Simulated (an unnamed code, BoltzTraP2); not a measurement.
**Strain and the band edges of Mg3AsP (invented, antiperovskite type)**

What does a small strain do to the gap and valleys of Mg3AsP (invented, antiperovskite type)? The cell was relaxed beforehand at this level; its volume lies 18.3 % under that of the starting entry.

Method: DFT PBE, scalar-relativistic, plane waves, PAW, in the unnamed code.

**1. The structure**

Symmetry: Pm-3m, No. 221, cubic system. The conventional cell has a = 4.801 Å, b = 4.801 Å, c = 4.801 Å, α = 90.00°, β = 90.00°, γ = 90.00°. Nearest to As lie 12 Mg at 3.39 Å. Nearest to P lie 6 Mg at 2.40 Å. Mg has 2 P at 2.40 Å and 8 Mg at 3.39 Å and 4 As at 3.39 Å nearest. Farther neighbours are not listed.

**2. Tighter thresholds**

The runs that follow take small differences, which need a base closer to rest than an ordinary relaxation gives.

File input.yaml:

```yaml
crystal:
  lattice:
    - [4.8005113506, 0.0, 0.0]
    - [0.0, 4.8005113506, 0.0]
    - [0.0, 0.0, 4.8005113506]
  atoms:
    - { symbol: As, position: [0.0, 0.0, 0.0] }
    - { symbol: P, position: [0.5, 0.5, 0.5] }
    - { symbol: Mg, position: [0.5, 0.5, 0.0] }
    - { symbol: Mg, position: [0.5, 0.0, 0.5] }
    - { symbol: Mg, position: [0.0, 0.5, 0.5] }
kpoints:
  mp_grid: { grid: [8, 8, 8] }
hamiltonian:
  xc: pbe
scf:
  occupations: { method: fixed }
output:
  forces: true
  stress: true
  eigenvalues: true
relax:
  adjacent_minimum: "off"
  f_tol: 0.001
  max_steps: 60
  cell: { stress_tol: 0.01 }
```

Run with:

```
dft run input.yaml --threads 4 --pin off --max-ram 9216MiB --backend cpu --events-out ev --progress --plain --runs-dir out
```

Numbers of over 12 decimals in the logs are rounded to 6 here.

Log:

```text
Engine: dft, aarch64-unknown-linux-gnu
Pseudopotentials: kind: paw
Pseudopotential: As, paw, valence charge 15, recommended cutoff 420 eV (normal), As.paw
Pseudopotential: P, paw, valence charge 5, recommended cutoff 420 eV (normal), P.paw
Pseudopotential: Mg, paw, valence charge 10, recommended cutoff 420 eV (normal), Mg.paw
Functional definition: PBE
  parameter kappa = 0.804
[...]
cell:  # Å, volume = 110.6273 Å³
    - [4.8005113506, 0.0, 0.0]
    - [0.0, 4.8005113506, 0.0]
    - [0.0, 0.0, 4.8005113506]
  atoms:
    - { symbol: As, position: [0.0, 0.0, 0.0] }
    - { symbol: P, position: [0.5, 0.5, 0.5] }
    - { symbol: Mg, position: [0.5, 0.5, 0.0] }
    - { symbol: Mg, position: [0.5, 0.0, 0.5] }
    - { symbol: Mg, position: [0.0, 0.5, 0.5] }
[key lines of the parts left out:]
SCF converged after 6 iterations
Free energy (F): -11384.683905 eV
Fermi energy:    6.414373 eV
P = ⅓ Tr σ = -0.0051 GPa (-0.051 kbar)
```

It took 3.4 s on 4 threads of Arm Neoverse V2, shared host; peak memory 0.46 GiB; 13 s of CPU time.

Little changed from the start: no atom moved by 0.005 Å and no cell edge by 0.1 %.

Numbers from this step:

```
free energy                         : -11384.6839 eV
pressure                            : -0.005083 GPa
energy per atom                     : -2276.9368 eV
volume per atom                     : 22.13 Å³
VBM k                               : 0, 0, 0
CBM k                               : 0, 0, 0
gap on the ground-state mesh        : 0.3604 eV
direct gap on the ground-state mesh : 0.3604 eV
```

**3. Curvature at the band edges**

Central differences along 13 directions give the curvature at each extremum. Two step lengths are used, which the caption names.

input.yaml, the sections that differ from step 2:

```yaml
scf:
  occupations: { method: gaussian, width: 0.01 }
  n_extra_bands: 11
output:
  eigenvalues: true
  eigenstates:
    kpoints:
      - [0.0, 0.0, 0.0]
      - [0.006112201, 0.0, 0.0]
      - [0.0, 0.006112201, 0.0]
      - [0.0, 0.0, 0.006112201]
      - [0.004321979, 0.004321979, 0.0]
      - [0.004321979, -0.004321979, 0.0]
      - [0.004321979, 0.0, 0.004321979]
      - [0.004321979, 0.0, -0.004321979]
      [... 204 more points cut here ...]
checkpoint:
  read: start.run
  write: ck
  compress: false
  write_wavefunctions: false
  write_every: 100000
# crystal, kpoints, hamiltonian: as in step 2
# relax: removed
```

Log:

```text
Warning: checkpoint.read: basis.xc_grid differs: saved 2, current 1 (points along each axis for each point of the dense box; where the key is left out runs that use forces, runs that use the stress, dielectric runs by a finite field, finite-displacement phonons, runs of phonons.displacement_patterns under a GGA or a meta-GGA, phonons by method: dfpt, dielectric runs by the response, runs on support functions, runs on [...]
[...]
--- Band table (eV; the first three rows and the last of 35) ---
  k-point 0: bands = [... 21 lower, 2.6729, 6.4144, 6.4144, 6.4144, 6.7747, 6.8390, 6.8390, 10.8830, ... 7 higher]
  k-point 1: bands = [... 21 lower, 2.7184, 5.5214, 6.3002, 6.3002, 6.9364, 7.2286, 7.7690, 10.6820, ... 7 higher]
  k-point 2: bands = [... 21 lower, 2.8387, 4.6302, 6.0129, 6.0129, 7.2248, 8.1849, 8.9481, 10.4149, ... 7 higher]
  k-point 34: bands = [... 21 lower, 1.8956, 3.8695, 3.8695, 3.8695, 10.7772, 10.7772, 10.7772, 11.3689, ... 7 higher]
[key lines of the parts left out:]
SCF converged after 3 iterations
Free energy (F): -11384.683789 eV
Fermi energy:    6.594699 eV
```

It took 7.8 s on 4 threads; peak memory 0.62 GiB.

This step gave:

- free energy: -11384.6838 eV
- gap: 0.3604 eV
- least direct gap at the extrema: 0.3604 eV

Principal masses from central differences at 0.008 and 0.03 1/Å; none where several bands meet, where no mass tensor could be fitted or where the gap at the point is too small for a parabola. Band extrema:

```csv
band,point,k1,k2,k3,valleys in the zone,degeneracy,E - E_VBM (eV),direct gap there (eV),m1 (m_e),m2 (m_e),m3 (m_e),DOS mass of one valley (m_e),conductivity mass (m_e),non-parabolicity (1/eV)
conduction,Γ,0,0,0,1,1,0.3604,0.3604,0.0356,0.0356,0.0356,0.0356,0.0356,7.9
conduction,M,0,-0.5,-0.5,3,1,0.7782,1.051,0.0665,0.299,0.299,0.181,0.138,2
valence,Γ,0,0,0,1,3,0,0.3604,-,-,-,-,-,-
valence,M,0,-0.5,-0.5,3,1,-0.2727,1.051,0.0757,0.818,0.818,0.37,0.192,2.3
```

The refined gap is 0.360 eV, within a few meV of the value on the ground-state mesh. The valence top is threefold here, which spin–orbit coupling would split.

**4. Strained cell: uniform, +0.5 %**

Uniform scaling of the cell gives the volume potentials and the stiffness against it.

The cell differs from the one that the last finished run ended in (a 4.801 → 4.825 Å, b 4.801 → 4.825 Å, c 4.801 → 4.825 Å).

File input.yaml:

```yaml
crystal:
  lattice:
    - [4.8245139074, 0.0, 0.0]
    - [0.0, 4.8245139074, 0.0]
    - [0.0, 0.0, 4.8245139074]
  atoms:
    - { symbol: As, position: [0.0, 0.0, 0.0] }
    - { symbol: P, position: [0.5, 0.5, 0.5] }
    - { symbol: Mg, position: [0.5, 0.5, 0.0] }
    - { symbol: Mg, position: [0.5, 0.0, 0.5] }
    - { symbol: Mg, position: [0.0, 0.5, 0.5] }
kpoints:
  mp_grid: { grid: [6, 6, 6] }
hamiltonian:
  xc: pbe
scf:
  occupations: { method: gaussian, width: 0.01 }
  n_extra_bands: 9
output:
  forces: true
  stress: true
  eigenvalues: true
  eigenstates:
    kpoints:
      - [0.0, 0.0, 0.0]
      - [0.0, 0.5, 0.5]
      - [0.5, 0.0, 0.5]
      - [0.5, 0.5, 0.0]
      - [0.0, 0.0, 0.0]
  write_potential: true
  volumetric_format: npy
```

Log:

```text
[...]
Crystal: 5 atoms, lattice volume = 112.295 Å³
Basis set: ecut = 420 eV, 2109 PW (Γ), exchange–correlation on 72×72×72 points (8 copies of the dense FFT grid, shifted against one another)
Bands: 34, of which v1, the nominal top of the filled ones, is band 25 counted from 1 (24 counted from 0)
Symmetry: 48 space group operations
[...]
k-points: 20 of 216
[...]
k-point 0: bands = [... 21 lower, 2.5621, 6.2753, 6.2753, 6.2753, 6.5629, 6.6860, 6.6860, 10.7437, ... 5 higher]
  k-point 1: bands = [... 21 lower, 2.6393, 5.0586, 6.0851, 6.0851, 6.8560, 7.3359, 7.9664, 10.4511, ... 5 higher]
  k-point 2: bands = [... 21 lower, 2.8179, 4.0467, 5.6790, 5.6790, 7.3498, 8.7066, 9.5344, 9.5549, ... 5 higher]
  k-point 19: bands = [... 21 lower, 1.7853, 3.7779, 3.7779, 3.7779, 10.5765, 10.5765, 10.5765, 11.1674, ... 5 higher]
[key lines of the parts left out:]
SCF converged after 7 iterations
Free energy (F): -11384.674830 eV
Fermi energy:    6.419283 eV
P = ⅓ Tr σ = -0.7957 GPa (-7.957 kbar)
```

Wall time 1.6 s (4 threads); peak memory 0.43 GiB; 5.5 s of CPU time.

From the run's Fermi level; bands 1 to 25 are filled. Levels at the listed points:

```csv
k1,k2,k3,band 23 (eV),band 24 (eV),band 25 (eV),band 26 (eV),band 27 (eV),band 28 (eV)
0,0,0,-0.144,-0.144,-0.144,0.1436,0.2667,0.2667
0,0.5,0.5,-0.7923,-0.7923,-0.3996,0.6236,0.7009,2.194
0.5,0,0.5,-0.7923,-0.7923,-0.3996,0.6236,0.7009,2.194
0.5,0.5,0,-0.7923,-0.7923,-0.3996,0.6236,0.7009,2.194
0,0,0,-0.144,-0.144,-0.144,0.1436,0.2667,0.2667
```

The pressure is -0.80 GPa.

The run ends at a pressure of -0.80 GPa.

**5. Strained cell: uniform, -0.5 %**

The opposite sign, so that central differences cancel the even orders.

The cell differs from the one that the last finished run ended in (a 4.825 → 4.777 Å, b 4.825 → 4.777 Å, c 4.825 → 4.777 Å).

input.yaml, as its differences from that of step 4:

```diff
@@ -2,5 +2,5 @@
   lattice:
-    - [4.8245139074, 0.0, 0.0]
-    - [0.0, 4.8245139074, 0.0]
-    - [0.0, 0.0, 4.8245139074]
+    - [4.7765087938, 0.0, 0.0]
+    - [0.0, 4.7765087938, 0.0]
+    - [0.0, 0.0, 4.7765087938]
   atoms:
```

Log:

```text
[...]
Crystal: 5 atoms, lattice volume = 108.976 Å³
Basis set: ecut = 420 eV, 2103 PW (Γ), exchange–correlation on 64×64×64 points (8 copies of the dense FFT grid, shifted against one another)
Bands: 34, of which v1, the nominal top of the filled ones, is band 25 counted from 1 (24 counted from 0)
Symmetry: 48 space group operations
[...]
k-points: 20 of 216
[...]
k-point 0: bands = [... 21 lower, 2.7831, 6.5635, 6.5635, 6.5635, 6.9928, 6.9936, 6.9936, 11.0229, ... 5 higher]
  k-point 1: bands = [... 21 lower, 2.8638, 5.3545, 6.3601, 6.3601, 7.1689, 7.6821, 8.3594, 10.7593, ... 5 higher]
  k-point 2: bands = [... 21 lower, 3.0514, 4.3023, 5.9284, 5.9284, 7.6817, 9.0878, 9.8878, 9.9541, ... 5 higher]
  k-point 19: bands = [... 21 lower, 2.0045, 3.9679, 3.9679, 3.9679, 10.9797, 10.9797, 10.9797, 11.5792, ... 5 higher]
[key lines of the parts left out:]
SCF converged after 7 iterations
Free energy (F): -11384.675117 eV
Fermi energy:    6.778275 eV
P = ⅓ Tr σ = 0.8082 GPa (8.082 kbar)
```

Wall time 1.4 s (4 threads); peak memory 0.41 GiB.

From the run's Fermi level; bands 1 to 25 are filled. Levels at the listed points:

```csv
k1,k2,k3,band 23 (eV),band 24 (eV),band 25 (eV),band 26 (eV),band 27 (eV),band 28 (eV)
0,0,0,-0.2147,-0.2147,-0.2147,0.2145,0.2154,0.2154
0,0.5,0.5,-0.8831,-0.8831,-0.5032,0.5683,0.7131,2.115
0.5,0,0.5,-0.8831,-0.8831,-0.5032,0.5683,0.7131,2.115
0.5,0.5,0,-0.8831,-0.8831,-0.5032,0.5683,0.7131,2.115
0,0,0,-0.2147,-0.2147,-0.2147,0.2145,0.2154,0.2154
```

The pressure is 0.81 GPa.

The run ends at a pressure of 0.81 GPa.

**6. Strained cell: along z, +0.5 %**

A stretch along z lowers the symmetry: it can split degenerate edges and shift valleys on the z axis against those on x and y.

The cell differs from the one that the last finished run ended in (a 4.777 → 4.801 Å, b 4.777 → 4.801 Å, c 4.777 → 4.825 Å).

input.yaml, as its differences from that of step 5:

```diff
@@ -2,5 +2,5 @@
   lattice:
-    - [4.7765087938, 0.0, 0.0]
-    - [0.0, 4.7765087938, 0.0]
-    - [0.0, 0.0, 4.7765087938]
+    - [4.8005113506, 0.0, 0.0]
+    - [0.0, 4.8005113506, 0.0]
+    - [0.0, 0.0, 4.8245139074]
   atoms:
```

Log:

```text
[...]
Crystal: 5 atoms, lattice volume = 111.180 Å³
Basis set: ecut = 420 eV, 2109 PW (Γ), exchange–correlation on 72×72×72 points (8 copies of the dense FFT grid, shifted against one another)
Bands: 34, of which v1, the nominal top of the filled ones, is band 25 counted from 1 (24 counted from 0)
Symmetry: 16 space group operations
[...]
k-points: 40 of 216
[...]
k-point 0: bands = [... 21 lower, 2.6397, 6.3651, 6.3727, 6.3727, 6.7041, 6.7645, 6.8111, 10.8280, ... 5 higher]
  k-point 1: bands = [... 21 lower, 2.7168, 5.1554, 6.1777, 6.1777, 6.9815, 7.4309, 8.0836, 10.5626, ... 5 higher]
  k-point 2: bands = [... 21 lower, 2.8952, 4.1336, 5.7648, 5.7648, 7.4775, 8.8220, 9.6479, 9.6721, ... 5 higher]
  k-point 39: bands = [... 21 lower, 1.8722, 3.8403, 3.8406, 3.8406, 10.6885, 10.7200, 10.7200, 11.2687, ... 5 higher]
[key lines of the parts left out:]
SCF converged after 7 iterations
Free energy (F): -11384.677997 eV
Fermi energy:    6.538472 eV
P = ⅓ Tr σ = -0.2818 GPa (-2.818 kbar)
```

It took 2.6 s on 4 threads; peak memory 0.46 GiB; 9.3 s of CPU time.

From the run's Fermi level; bands 1 to 25 are filled. Levels at the listed points:

```csv
k1,k2,k3,band 23 (eV),band 24 (eV),band 25 (eV),band 26 (eV),band 27 (eV),band 28 (eV)
0,0,0,-0.1733,-0.1658,-0.1658,0.1656,0.2261,0.2726
0,0.5,0.5,-0.8165,-0.8159,-0.4275,0.6194,0.7147,2.168
0.5,0,0.5,-0.8165,-0.8159,-0.4275,0.6194,0.7147,2.168
0.5,0.5,0,-0.8375,-0.8375,-0.4483,0.5743,0.6832,2.147
0,0,0,-0.1733,-0.1658,-0.1658,0.1656,0.2261,0.2726
```

At this level the gap is 0.33 eV on the k-mesh of the self-consistent run, which can miss the band edges.

**7. Strained cell: along z, -0.5 %**

The same strain reversed: the difference of the two runs gives the linear term.

The cell differs from the one that the last finished run ended in (c 4.825 → 4.777 Å).

input.yaml, as its differences from that of step 6:

```diff
@@ -4,3 +4,3 @@
     - [0.0, 4.8005113506, 0.0]
-    - [0.0, 0.0, 4.8245139074]
+    - [0.0, 0.0, 4.7765087938]
   atoms:
```

Log:

```text
[...]
Crystal: 5 atoms, lattice volume = 110.074 Å³
Basis set: ecut = 420 eV, 2107 PW (Γ), exchange–correlation on 72×72×64 points (8 copies of the dense FFT grid, shifted against one another)
Bands: 34, of which v1, the nominal top of the filled ones, is band 25 counted from 1 (24 counted from 0)
Symmetry: 16 space group operations
[...]
k-points: 40 of 216
[...]
k-point 0: bands = [... 21 lower, 2.7189, 6.4635, 6.4635, 6.4717, 6.8473, 6.8664, 6.9143, 10.9127, ... 5 higher]
  k-point 1: bands = [... 21 lower, 2.7839, 5.2559, 6.2653, 6.2653, 7.0413, 7.5856, 8.2383, 10.6458, ... 5 higher]
  k-point 2: bands = [... 21 lower, 2.9717, 4.2134, 5.8408, 5.8408, 7.5521, 8.9690, 9.7678, 9.8381, ... 5 higher]
  k-point 39: bands = [... 21 lower, 1.9378, 3.9038, 3.9038, 3.9040, 10.8335, 10.8335, 10.8647, 11.4229, ... 5 higher]
[key lines of the parts left out:]
SCF converged after 7 iterations
Free energy (F): -11384.678103 eV
Fermi energy:    6.659520 eV
P = ⅓ Tr σ = 0.2527 GPa (2.527 kbar)
```

Run time: 2.4 s. Hardware: 4 threads; peak memory 0.46 GiB.

From the run's Fermi level; bands 1 to 25 are filled. Levels at the listed points:

```csv
k1,k2,k3,band 23 (eV),band 24 (eV),band 25 (eV),band 26 (eV),band 27 (eV),band 28 (eV)
0,0,0,-0.196,-0.196,-0.1878,0.1878,0.2069,0.2548
0,0.5,0.5,-0.8625,-0.8618,-0.4775,0.5693,0.6961,2.12
0.5,0,0.5,-0.8625,-0.8618,-0.4775,0.5693,0.6961,2.12
0.5,0.5,0,-0.8406,-0.8406,-0.4562,0.6151,0.7283,2.159
0,0,0,-0.196,-0.196,-0.1878,0.1878,0.2069,0.2548
```

The run ends at a pressure of 0.25 GPa.

**8. Strained cell: shear along [111], +0.5 %**

A shear along [111] gives the trigonal potential and C44.

The cell differs from the one that the last finished run ended in (c 4.777 → 4.801 Å, α 90.0 → 89.4°, β 90.0 → 89.4°, γ 90.0 → 89.4°).

input.yaml, as its differences from that of step 7:

```diff
@@ -2,5 +2,5 @@
   lattice:
-    - [4.8005113506, 0.0, 0.0]
-    - [0.0, 4.8005113506, 0.0]
-    - [0.0, 0.0, 4.7765087938]
+    - [4.8005113506, 0.0240025568, 0.0240025568]
+    - [0.0240025568, 4.8005113506, 0.0240025568]
+    - [0.0240025568, 0.0240025568, 4.8005113506]
   atoms:
```

Log:

```text
[...]
Crystal: 5 atoms, lattice volume = 110.619 Å³
Basis set: ecut = 420 eV, 2121 PW (Γ), exchange–correlation on 72×72×72 points (8 copies of the dense FFT grid, shifted against one another)
Bands: 34, of which v1, the nominal top of the filled ones, is band 25 counted from 1 (24 counted from 0)
Symmetry: 12 space group operations
[...]
k-points: 32 of 216
[...]
k-point 0: bands = [... 21 lower, 2.6800, 6.3865, 6.4341, 6.4341, 6.7742, 6.8400, 6.8400, 10.8784, ... 5 higher]
  k-point 1: bands = [... 21 lower, 2.7604, 5.2053, 6.2168, 6.2260, 7.0132, 7.5085, 8.1595, 10.5653, ... 5 higher]
  k-point 2: bands = [... 21 lower, 2.9478, 4.1737, 5.7889, 5.8158, 7.5173, 8.8948, 9.7215, 9.7399, ... 5 higher]
  k-point 31: bands = [... 21 lower, 1.9243, 3.8522, 3.8826, 3.8826, 10.6621, 10.8355, 10.8355, 11.2730, ... 5 higher]
[key lines of the parts left out:]
SCF converged after 7 iterations
Free energy (F): -11384.677192 eV
Fermi energy:    6.604276 eV
P = ⅓ Tr σ = -0.0114 GPa (-0.114 kbar)
```

Elapsed: 2.1 s, on 4 threads; peak memory 0.45 GiB; 7.5 s of CPU time.

(Part 1 of 2 ends here.)

[Launcher and loader lines and one remark on files are left out of these logs.]

[Logs are printed without paths, hosts, clocks, repeated set-up lines and the standing remarks that a program may print on its own settings, such as how far it seeks lower states.]

[Hosts, paths, dates, database ids (printed as entryN), source tags and the programs' standing remarks are cut or masked in the printed files.]
